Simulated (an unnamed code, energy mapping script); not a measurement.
# CoTe in the NiAs structure: energy mapping under PBE+U (3.5 eV)

How strongly do the moments of CoTe in the NiAs structure couple under PBE+U (3.5 eV)? The plan is to run several orders and fit a Heisenberg model.

Program: the unnamed code. Level of theory: PBE with U = 3.5 eV on Co d, ortho-atomic projectors; plane waves, U on orthogonalised atomic orbitals unless named otherwise, collinear spin, no spin–orbit coupling. Results are calculated unless marked as measured.

## (1) The starting structure

It takes space group P6_3/mmc (No. 194, hexagonal). Conventional cell: a = 4.161 Å, b = 4.161 Å, c = 5.271 Å, α = 90.00°, β = 90.00°, γ = 120.00°. Co has 2 Co at 2.64 Å and 6 Te at 2.74 Å nearest. Nearest to Te lie 6 Co at 2.74 Å. NiAs prototype, lattice guessed from radii. Farther neighbours and most contacts between anions are not listed.

Coordinates:

```cif
data_structure
_symmetry_space_group_name_H-M 'P6_3/mmc'
_symmetry_Int_Tables_number 194
_cell_length_a 4.1611
_cell_length_b 4.1611
_cell_length_c 5.2714
_cell_angle_alpha 90.000
_cell_angle_beta 90.000
_cell_angle_gamma 120.000
_cell_volume 79.04
loop_
_atom_site_label
_atom_site_type_symbol
_atom_site_symmetry_multiplicity
_atom_site_Wyckoff_symbol
_atom_site_fract_x
_atom_site_fract_y
_atom_site_fract_z
_atom_site_occupancy
Co1 Co 2 a 0.00000 0.00000 0.00000 1
Te1 Te 2 c 0.33333 0.66667 0.25000 1
```

This cell was built for the study (NiAs prototype, lattice guessed from radii), not taken from an experiment; the compound need not form in this structure.

The cell was relaxed beforehand in the unnamed code under PBE with U = 2.8 eV on Co d, ortho-atomic projectors, from parallel moments.

The U corrects the self-interaction that lets semilocal functionals spread d and f electrons too far. Its value here is typed, not computed.

## (2) Probe run

One run in the crystal's own cell, under PBE with U = 3.32 eV on Co d, ortho-atomic projectors, shows which elements keep a moment. Transition or f elements with 0.3 μB or more enter the spin model; moments induced on other atoms do not.

The input, input.yaml:

```yaml
crystal:
  lattice:
    - [4.161063523, 0.0, 0.0]
    - [-2.080531761, 3.603586718, 0.0]
    - [0.0, 0.0, 5.271396551]
  atoms:
    - { symbol: Co, position: [0.0, 0.0, 0.0], spin: 3.0 }
    - { symbol: Co, position: [0.0, 0.0, 0.5], spin: 3.0 }
    - { symbol: Te, position: [0.333333333, 0.666666667, 0.25] }
    - { symbol: Te, position: [0.666666667, 0.333333333, 0.75] }
magnetization:
  spin_polarized: true
kpoints:
  mp_grid: { grid: [7, 7, 5] }
hamiltonian:
  xc: pbe
  hubbard:
    sites: [{ species: Co, l: d, u_eff: 3.32 }]
    projectors: ortho-atomic
scf:
  occupations: { method: fermi_dirac, width: 0.05 }
output:
  eigenvalues: true
```

On the command line:

```sh
$ dft run input.yaml --threads 4 --pin off --max-ram 8192MiB --backend cpu --events-out ev --progress --plain --runs-dir out
```

Numbers of over 12 decimals in the logs are rounded to 6 here.

What it wrote:

```text
Engine: dft, aarch64-unknown-linux-gnu
Pseudopotentials: kind: paw
Pseudopotential: Co, paw, valence charge 17, recommended cutoff 420 eV (normal), Co.paw
Pseudopotential: Te, paw, valence charge 16, recommended cutoff 420 eV (normal), Te.paw
Functional definition: PBE
  parameter kappa = 0.804
  parameter beta = 0.066725
  exchange = pbe_x(kappa = kappa, mu = beta*pi^2/3)
  correlation = pbe_c(beta = beta)
Crystal: 4 atoms, lattice volume = 79.043 Å³
Basis set: ecut = 420 eV, 1535 PW (Γ)
Bands: 44, of which v1, the nominal top of the filled ones, is band 33 counted from 1 (32 counted from 0)
Symmetry: 24 space group operations
Space group: P63/mmc (ITA 194), of the structure as read, at distance tolerance 4.3e-5 Å
Magnetic group: BNS 194.263 (UNI 1493), of the structure as read, at distance tolerance 4.3e-5 Å
k-points: 24 of 245
Non-local potential: Co, projectors of the file, l = 0: 3, l = 1: 2, l = 2: 3, l = 3: 1
Non-local potential: Te, projectors of the file, l = 0: 2, l = 1: 2, l = 2: 2, l = 3: 2
PAW form: soft (Blöchl's): semilocal exchange-correlation on the pseudo side does not see the compensation charge
PAW one-centre angular grid: Co, 590 points (default); XC on 64 Gauss nodes
PAW one-centre angular grid: Te, 590 points (default); XC on 64 Gauss nodes
Initial density: superposition of atomic densities (chi_scale 0.1, normalization cell)
Starting moments: Σ|m| = 6 μB on 2 of 4 sites
Initial wavefunctions: pseudopotential atomic-orbital guess
Functional: x = pbe(κ = 0.804, μ = 0.219515), c = pbe(β = 0.066725)
SCF iter   1: F=—  HF=-24208.351599 eV  |F-HF|=—  |Δ(HF+E_count)|=         —  Δρ=1.94e-1 (↑3.20e-2 ↓1.94e-1)  dr2=2.60e1  dr2_m=8.27e0  M=2.403 μB ∫|m|=2.619 μB  β_m=0.30  ethr=3.10e-3  ⟨swp⟩=7.8  Hψ=8611  notcnv=0  defer=8
preconditioner: auto → Kerker (q_TF=auto, 2.648 Å⁻¹)  [metal: Δε(μ)=0.005 eV  Ē_g=10.065 eV  σ=0.050 eV  W_gap=0.03  n_scr=22 (ndim 8)  ℏωp=22.9 eV  f_vac=0.000  D(μ)=5.04/eV (n_scr^D=52)]
spin=Collinear: Kerker preconditioning applied to the charge; magnetization (m = ρ↑ − ρ↓) channel mixes plain (no charge-response kernel on spin).
SCF iter   2: F=—  HF=-24207.573243 eV  |F-HF|=—  |Δ(HF+E_count)|=   7.78e-1  Δρ=5.59e-2 (↑5.59e-2 ↓3.27e-2)  dr2=1.65e0  dr2_m=5.54e-1  M=3.854 μB ∫|m|=4.019 μB  β_m=0.30  ethr=3.10e-3  ⟨swp⟩=3.0  Hψ=4807  notcnv=0  defer=150
SCF iter   3: F=—  HF=-24207.818428 eV  |F-HF|=—  |Δ(HF+E_count)|=   2.45e-1  Δρ=4.92e-2 (↑3.22e-2 ↓4.92e-2)  dr2=1.46e0  dr2_m=1.02e0  M=3.213 μB ∫|m|=3.536 μB  β_m=0.30  ethr=2.49e-3  ⟨swp⟩=2.1  Hψ=3408  notcnv=0  defer=116
[...]
SCF 2 converged in 24 iterations: F = -24209.208951 eV  dr2 = 6.38e-9
[...]
an SCF from ferromagnetic starting moments (3.00, 3.00, 0.00, 0.00 Bohr magnetons, atom by atom) closed no lower than the state that the run had reached (+0.00 meV in free energy), which stands; the SCF set out from the atoms and, under a Hubbard term, can stand on another filling of the shells than the run's state, so that by this SCF it is not known whether that order lies lower
Symmetry: 8 space group operations
k-points: 48 of 245
[...]
Starting moments: Σ|m| = 6 μB on 2 of 4 sites; this step starts from the density that it was given
[...]
spin=Collinear: Kerker preconditioning applied to the charge; magnetization (m = ρ↑ − ρ↓) channel mixes plain (no charge-response kernel on spin).
[...]
SCF 3 converged in 4 iterations: F = -24209.208951 eV  dr2 = 4.08e-9
an SCF along what the orbitals of the run's state read of its open shells (or to have them read: on a GPU, or by another smearing), with 16 of the crystal's symmetry operations given up (48 k-points in place of 24), reached no lower state that the run goes on to. This is no proof of a minimum
SCF converged after 19 iterations
Magnetization: 2.7185 μB (34.3592 up, 31.6408 down)
Absolute magnetization: 3.8398 μB (∫|ρ↑−ρ↓|, with the PAW one-centre terms)
Spin contamination: 0.4790 ħ² per cell (⟨S²⟩ above its minimum at these occupations)
Per-site moments (μB) at R_I (Å): [(1.622216, 1.087226), (1.622216, 1.087226), (-0.164382, 1.130296), (-0.164382, 1.130296)]
Free energy (F): -24209.208951 eV
Harris-Foulkes:  -24209.208951 eV  (|F-HF|=7.45e-9)
Internal energy: -24209.195668 eV  (E = F + TS)
E sigma→0 (E₀):  -24209.202309 eV
Entropy (-TS):   -0.013284 eV (-3.321 meV/atom)
Fermi energy:    13.140443 eV
--- Per-component energies (eV) ---
  E_band       = -1059.423195
  E_kinetic    = 1263.670716
  E_local      = -9232.314471  (includes V_loc(G=0)·N_el)
  E_nonlocal   = 312.824367
  E_hartree    = 4496.981722
  E_xc         = -562.830278
  E_vxc        = -613.712121  (∫ρ·V_xc dr)
  E_hubbard    = 2.132826  (on-site DFT+U / exact-exchange correction)
  E_vhub       = -22.028928  (the Hubbard potential's part of the band-sum identity)
  E_paw        = -12370.231520  (= ΣΔE_a)
  E_vpaw       = -1761.836702  (= ΣTr[D̂ρ^β])
  E_aug_tail   = -0.000175  (compensation charges beyond the density's cutoff)
  E_ewald      = -8119.428855
  E_smearing   = -0.013284  (= −TS)
  E_closure    = 0.000000  (closes the sum)
  Σ components = -24209.208951   (vs F -24209.208951, Δ=0.00e0)
--- Band table (eV; the first three rows and the last of 48) ---
  k-point 0 ↑: bands = [... 29 lower, 10.7090, 12.3234, 12.3897, 12.3897, 13.9190, 13.9190, 14.8354, 15.4277, ... 7 higher]
  k-point 1 ↑: bands = [... 29 lower, 10.5849, 12.0096, 12.7019, 12.7019, 13.7493, 13.8748, 13.8748, 15.8933, ... 7 higher]
  k-point 2 ↑: bands = [... 29 lower, 10.3083, 11.5598, 12.1862, 13.2722, 13.2722, 13.6908, 13.6908, 16.8769, ... 7 higher]
  k-point 23 ↓: bands = [... 29 lower, 11.7799, 12.1950, 12.4322, 15.1522, 15.1918, 16.4587, 16.9585, 18.6222, ... 7 higher]
Occupation matrices written to <dir>
```

It took 82 s on 4 threads of Arm Neoverse V1, shared host; peak memory 1.4 GiB.

Spin moment in the sphere by atom:

```csv
atom,spin moment in the sphere (μB)
Co1,1.62
Co2,1.62
Te3,-0.16
Te4,-0.16
```

The run ends ferromagnetic; Co carries the moments.

## (3) One set of occupation matrices for all orders

A corrected shell can settle in several orbital fillings. One parallel run, with an occupation width a fifth wider than the orders use, therefore is to supply the occupation matrices. All orders start from them.

input.yaml, as its differences from that of step 2:

```diff
@@ -17,6 +17,6 @@
   hubbard:
-    sites: [{ species: Co, l: d, u_eff: 3.32 }]
+    sites: [{ species: Co, l: d, u_eff: 3.5 }]
     projectors: ortho-atomic
 scf:
-  occupations: { method: fermi_dirac, width: 0.05 }
+  occupations: { method: fermi_dirac, width: 0.06 }
 output:
```

What it wrote:

```text
[...]
Crystal: 4 atoms, lattice volume = 79.043 Å³
Basis set: ecut = 420 eV, 1535 PW (Γ)
Bands: 44, of which v1, the nominal top of the filled ones, is band 33 counted from 1 (32 counted from 0)
Symmetry: 24 space group operations
[...]
k-points: 24 of 245
[...]
Starting moments: Σ|m| = 6 μB on 2 of 4 sites
[...]
SCF iter   1: F=—  HF=-24208.065075 eV  |F-HF|=—  |Δ(HF+E_count)|=         —  Δρ=1.92e-1 (↑3.15e-2 ↓1.92e-1)  dr2=2.55e1  dr2_m=8.03e0  M=2.443 μB ∫|m|=2.657 μB  β_m=0.30  ethr=3.10e-3  ⟨swp⟩=7.8  Hψ=8595  notcnv=0  defer=6
[...]
SCF iter  20: F=-24209.097893 eV  HF=-24209.097893 eV  |F-HF|=1.06e-9  |Δ(HF+E_count)|=   2.28e-9  Δρ=7.19e-7 (↑6.91e-7 ↓7.19e-7)  dr2=2.53e-9  dr2_m=3.15e-11  M=2.717 μB ∫|m|=3.868 μB  ethr=5.13e-11  ⟨swp⟩=1.0  Hψ=4910  notcnv=0
SCF 1 converged in 20 iterations: F = -24209.097893 eV  dr2 = 2.53e-9
[...]
Symmetry: 1 space group operations
k-points: 123 of 245 (time reversal used)
[...]
SCF 2 converged in 24 iterations: F = -24209.097893 eV  dr2 = 1.77e-8
[...]
Symmetry: 8 space group operations
k-points: 48 of 245
[...]
SCF 3 converged in 4 iterations: F = -24209.097893 eV  dr2 = 1.39e-8
[...]
SCF converged after 20 iterations
an eigenvalue changed by more than its tolerance at an iteration that met the thresholds in force, so the SCF went on 1 time: the last check found none over its tolerance
Magnetization: 2.7170 μB (34.3585 up, 31.6415 down)
Absolute magnetization: 3.8701 μB (∫|ρ↑−ρ↓|, with the PAW one-centre terms)
[...]
Per-site moments (μB) at R_I (Å): [(1.629070, 1.087226), (1.629070, 1.087226), (-0.169653, 1.130296), (-0.169653, 1.130296)]
Free energy (F): -24209.097893 eV
[...]
Internal energy: -24209.077889 eV  (E = F + TS)
E sigma→0 (E₀):  -24209.087891 eV
Entropy (-TS):   -0.020004 eV (-5.001 meV/atom)
Fermi energy:    13.132527 eV
[...]
--- Band table (eV; the first three rows and the last of 48) ---
  k-point 0 ↑: bands = [... 29 lower, 10.6408, 12.2774, 12.3928, 12.3928, 13.9017, 13.9017, 14.8371, 15.4289, ... 7 higher]
  k-point 1 ↑: bands = [... 29 lower, 10.5170, 11.9668, 12.6993, 12.6993, 13.7512, 13.8584, 13.8584, 15.8939, ... 7 higher]
  k-point 2 ↑: bands = [... 29 lower, 10.2409, 11.5320, 12.1853, 13.2629, 13.2629, 13.6770, 13.6770, 16.8777, ... 7 higher]
  k-point 23 ↓: bands = [... 29 lower, 11.7322, 12.2038, 12.4470, 15.2578, 15.2969, 16.5292, 17.0266, 18.6236, ... 7 higher]
Occupation matrices written to <dir>
```

Run time: 82 s. Hardware: 4 threads; peak memory 1.3 GiB.

Numbers from this step:

| Property | Result |
| --- | --- |
| final state | ferromagnetic |
| electrons in the corrected shells | 7.919, 7.919 e |
| largest moment | 1.629 μB |

## (4) Run 1 (parallel; cell A, 4 atoms)

The parallel order is the zero of energy for this cell and mesh.

input.yaml, the sections that differ from step 3:

```yaml
hamiltonian:
  xc: pbe
  hubbard:
    sites:
      - { species: Co, l: d, u_eff: 3.5 }
      - { site: 0, l: d, u_eff: 3.5, starting_ns: [{ spin: up, occupation_matrix: co1_major }, { spin: down, occupation_matrix: co1_minor }] }
      - { site: 1, l: d, u_eff: 3.5, starting_ns: [{ spin: up, occupation_matrix: co2_major }, { spin: down, occupation_matrix: co2_minor }] }
    projectors: ortho-atomic
    occupation_matrices:
      co1_major:
        matrix:
          - [0.953, 0.0, 0.0, 0.0, 0.0]
          - [0.0, 0.963, 0.0, 0.0, -0.02]
          - [0.0, 0.0, 0.963, -0.02, 0.0]
          - [0.0, 0.0, -0.02, 0.95, 0.0]
          - [0.0, -0.02, 0.0, 0.0, 0.95]
      co1_minor:
        matrix:
          - [0.924, 0.0, 0.0, 0.0, 0.0]
          - [0.0, 0.41, 0.0, 0.0, -0.374]
          - [0.0, 0.0, 0.41, -0.374, 0.0]
          - [0.0, 0.0, -0.374, 0.698, 0.0]
          - [0.0, -0.374, 0.0, 0.0, 0.698]
      co2_major:
        matrix:
          - [0.953, 0.0, 0.0, 0.0, 0.0]
          - [0.0, 0.963, 0.0, 0.0, 0.02]
          - [0.0, 0.0, 0.963, 0.02, 0.0]
          - [0.0, 0.0, 0.02, 0.95, 0.0]
          - [0.0, 0.02, 0.0, 0.0, 0.95]
      co2_minor:
        matrix:
          - [0.924, 0.0, 0.0, 0.0, 0.0]
          - [0.0, 0.41, 0.0, 0.0, 0.374]
          - [0.0, 0.0, 0.41, 0.374, 0.0]
          - [0.0, 0.0, 0.374, 0.698, 0.0]
          - [0.0, 0.374, 0.0, 0.0, 0.698]
scf:
  occupations: { method: fermi_dirac, width: 0.05 }
output:
  eigenvalues: true
  write_density: true
  write_potential: true
  elf: true
  volumetric_format: npy
# crystal, magnetization, kpoints: as in step 3
```

What it wrote:

```text
[...]
Crystal: 4 atoms, lattice volume = 79.043 Å³
Basis set: ecut = 420 eV, 1535 PW (Γ)
Bands: 44, of which v1, the nominal top of the filled ones, is band 33 counted from 1 (32 counted from 0)
Symmetry: 24 space group operations
[...]
k-points: 24 of 245
[...]
Starting moments: Σ|m| = 6 μB on 2 of 4 sites
[...]
SCF iter   1: F=—  HF=-24210.311320 eV  |F-HF|=—  |Δ(HF+E_count)|=         —  Δρ=1.79e-1 (↑3.14e-2 ↓1.79e-1)  dr2=2.04e1  dr2_m=7.12e0  M=2.512 μB ∫|m|=3.031 μB  β_m=0.30  ethr=3.10e-3  ⟨swp⟩=7.8  Hψ=8537  notcnv=0  defer=10
[...]
SCF iter  15: F=-24209.094886 eV  HF=-24209.094886 eV  |F-HF|=1.39e-9  |Δ(HF+E_count)|=   3.50e-8  Δρ=5.24e-6 (↑3.09e-6 ↓5.24e-6)  dr2=3.18e-8  dr2_m=4.71e-9  M=2.716 μB ∫|m|=3.870 μB  ethr=1.52e-10  ⟨swp⟩=8.7  Hψ=8969  notcnv=0
SCF 1 converged in 15 iterations: F = -24209.094886 eV  dr2 = 3.18e-8
[...]
SCF converged after 15 iterations
Magnetization: 2.7160 μB (34.3580 up, 31.6420 down)
Absolute magnetization: 3.8727 μB (∫|ρ↑−ρ↓|, with the PAW one-centre terms)
[...]
Per-site moments (μB) at R_I (Å): [(1.629539, 1.087226), (1.629539, 1.087226), (-0.170127, 1.130296), (-0.170127, 1.130296)]
Free energy (F): -24209.094886 eV
[...]
Internal energy: -24209.081460 eV  (E = F + TS)
E sigma→0 (E₀):  -24209.088173 eV
Entropy (-TS):   -0.013426 eV (-3.357 meV/atom)
Fermi energy:    13.124903 eV
[...]
--- Specified on-site occupations, and those of the state reported ---
  electrons in the specified blocks: 15.8380 specified, 15.8379 found
  site 0 (l=d) ↓: largest change of an orbital's occupation 0.0010; electrons 3.1400 specified, 3.1386 found; spectral distance 0.0010
[...]
site 1 (l=d) ↑: largest change of an orbital's occupation 0.0005; electrons 4.7790 specified, 4.7804 found; spectral distance 0.0009
[...]
--- Band table (eV; the first three rows and the last of 48) ---
  k-point 0 ↑: bands = [... 29 lower, 10.6398, 12.2751, 12.3931, 12.3931, 13.9014, 13.9014, 14.8379, 15.4292, ... 7 higher]
  k-point 1 ↑: bands = [... 29 lower, 10.5160, 11.9649, 12.6995, 12.6995, 13.7519, 13.8582, 13.8582, 15.8940, ... 7 higher]
  k-point 2 ↑: bands = [... 29 lower, 10.2399, 11.5309, 12.1857, 13.2629, 13.2629, 13.6769, 13.6769, 16.8776, ... 7 higher]
  k-point 23 ↓: bands = [... 29 lower, 11.7314, 12.2035, 12.4464, 15.2571, 15.2961, 16.5286, 17.0260, 18.6234, ... 7 higher]
Occupation matrices written to <dir>
```

Wall time 4.3 s (4 threads); peak memory 0.48 GiB; 16 s of CPU time.

Spin moment in the sphere by atom:

```csv
atom,spin moment in the sphere (μB)
Co1,1.63
Co2,1.63
Te3,-0.17
Te4,-0.17
```

The run ends ferromagnetic.

Spin density in the ac plane at fractional y = 0.000, with atoms of Co within 0.2 Å of it.

Ten even steps from '_' (0.0 e/Å³) to '@' (5.2 e/Å³), each cell a mean:
```
++::______________________--
____________________________
____________________________
____________________________
____________________________
____________________________
____________________________
##--____________________..==
@@--____________________..++
::..______________________..
____________________________
____________________________
____________________________
____________________________
____________________________
--..______________________::
@@--____________________..++
```
Columns run along a (4.2 Å), rows up along c (5.3 Å). Atoms in or near the plane, at fractional coordinates: Co at (0.00, 0.00), Co at (0.00, 0.50).

ELF in the ac plane at fractional y = 0.000, with atoms of Co within 0.2 Å of it. It is the smooth field of the valence electrons, not physical close to the nuclei.

Ten even steps from '_' (0.14) to '@' (0.97), each cell a mean:
```
@@**..____..........____--##
==::____..::------::____..--
..____..--==========::______
..__..::============--::....
____..::============--....__
..______::========--::____..
++--____..::--::::::____..--
@@##::____..........____==%%
@@%%::____....__....____==@@
##++..__....::::::..____::++
::..____::----------..____..
______..--==========::..____
......::============--::....
______..--==========::..____
::..____::----------..____::
%%++..__....::......____::**
@@%%::____..______..____==@@
```
Columns run along a (4.2 Å), rows up along c (5.3 Å). Atoms in or near the plane, at fractional coordinates: Co at (0.00, 0.00), Co at (0.00, 0.50).

[end of part 1 of 2]

[Logs and program files are shortened in this print: banners, set-up blocks, solver, clock and traceback lines can be left out without a mark of their own.]

[Logs are printed without paths, hosts, clocks, repeated set-up lines and the standing remarks that a program may print on its own settings, such as how far it seeks lower states.]

[Hosts, paths, dates, database ids (printed as entryN), source tags and the programs' standing remarks are cut or masked in the printed files.]

[Where a cell is said to come from a database of computed structures, the database is the Materials Project.]
